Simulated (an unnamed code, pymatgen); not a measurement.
# From a powder pattern to the unit cell

The list is the powder pattern of one crystalline phase, taken with Cu Kα (mean) X-rays, λ = 1.54184 Å. Its formula is CdFe2Bi2. Its calculated density is 9.15 g/cm³.

The pattern is calculated, not measured: kinematic powder X-ray diffraction, neutral independent atoms without anomalous dispersion, Lorentz-polarisation factor of an unpolarised beam without monochromator (pymatgen; isotropic B of 0.78 Å² (Bi), 1.09 Å² (Cd) and 1.04 Å² (Fe)). Listed are lines of intensity 0.5 or more between 10° and 90°.

```
2θ (°)      I
18.354    8.4
26.072   14.6
27.683    4.0
29.214  100.0
34.722   22.8
36.598   21.2
37.202   19.7
37.803    6.5
41.239   28.5
41.788   14.4
46.499   20.3
46.997    2.4
52.722   17.0
53.177    9.6
56.303    2.3
58.890   16.1
59.740    3.1
60.580    1.8
61.414   21.7
64.684    6.4
66.285   12.3
67.864    1.2
69.433    6.2
69.820    2.3
73.279    2.3
77.798    4.7
79.279    0.7
79.280    2.0
79.651    7.2
80.765    0.9
82.971   11.0
83.708    0.6
84.440    0.7
85.172    4.0
88.093    1.3
89.187    3.1
89.550    5.0
89.915    0.6
```

**Task.** Index the lines, give the cell and say what the absences tell of the space group.

A cell with tetragonal axes accounts for every line: 1/d² = (h² + k²)/a² + l²/c². Least squares over the listed lines gives 1/a² = 0.082936 and 1/c² = 0.002675 Å⁻².

| 2θ (°) | 1/d² obs | hkl | 1/d² calc |
| --- | --- | --- | --- |
| 18.354 | 0.04280 | 004 | 0.04280 |
| 26.072 | 0.08561 | 101 | 0.08561 |
| 27.683 | 0.09630 | 006 | 0.09630 |
| 29.214 | 0.10701 | 103 | 0.10701 |
| 34.722 | 0.14981 | 105 | 0.14981 |
| 36.598 | 0.16587 | 110 | 0.16587 |
| 37.202 | 0.17120 | 008 | 0.17120 |
| 37.803 | 0.17657 | 112 | 0.17657 |
| 41.239 | 0.20867 | 114 | 0.20867 |
| 41.788 | 0.21401 | 107 | 0.21401 |
| 46.499 | 0.26218 | 116 | 0.26217 |
| 46.997 | 0.26750 | 0 0 10 | 0.26750 |
| 52.722 | 0.33174 | 200 | 0.33174 |
| 53.177 | 0.33707 | 118 | 0.33707 |
| 56.303 | 0.37455 | 204 | 0.37454 |
| 58.890 | 0.40662 | 1 0 11 | 0.40661 |
| 59.740 | 0.41735 | 211 | 0.41735 |
| 60.580 | 0.42805 | 206 | 0.42804 |

(The table shows the first 18 lines; the rest index alike.) Cell: a = 3.4724 Å, c = 19.3347 Å; volume 233.1 Å³.

All indices obey h+k+l=2n, so the lattice is body-centred (I). The space group sets no further condition on zones or rows. Absences alone leave I4, I-4, I4/m, I422, I4mm, I-4m2, I-42m and I4/mmm; intensities must choose among them.

Z = ρV/(1.6605 M) = 9.15 × 233.1/(1.6605 × 642.06) = 2.00, so Z = 2.

The structure behind the pattern is CdFe2Bi2 in I4/mmm (no. 139):

| site | atom | x | y | z |
| --- | --- | --- | --- | --- |
| 4e | Bi | 1/2 | 1/2 | 0.1369 |
| 2a | Cd | 0 | 0 | 0 |
| 4d | Fe | 0 | 1/2 | 1/4 |

The structure is made up (other elements in a known structure type) and was relaxed with DFT (PBE) in that symmetry; it need not be stable.

What the underlying runs cost (CdFe2Bi2), all on 4 threads of Arm Neoverse V2, shared host:

| program | run | level | atoms | k-mesh | cutoff | wall time |
| --- | --- | --- | --- | --- | --- | --- |
| pymatgen | X-ray powder pattern | – | – | – | – | 1.3 s |
| unnamed code | cell relaxation | PBE, spin-polarised | 5 | 9×9×9 | 420 eV | 5.4 min |

[Logs are printed without paths, hosts, clocks, repeated set-up lines and the standing remarks that a program may print on its own settings, such as how far it seeks lower states.]

[A formula made up here can match a known compound.]
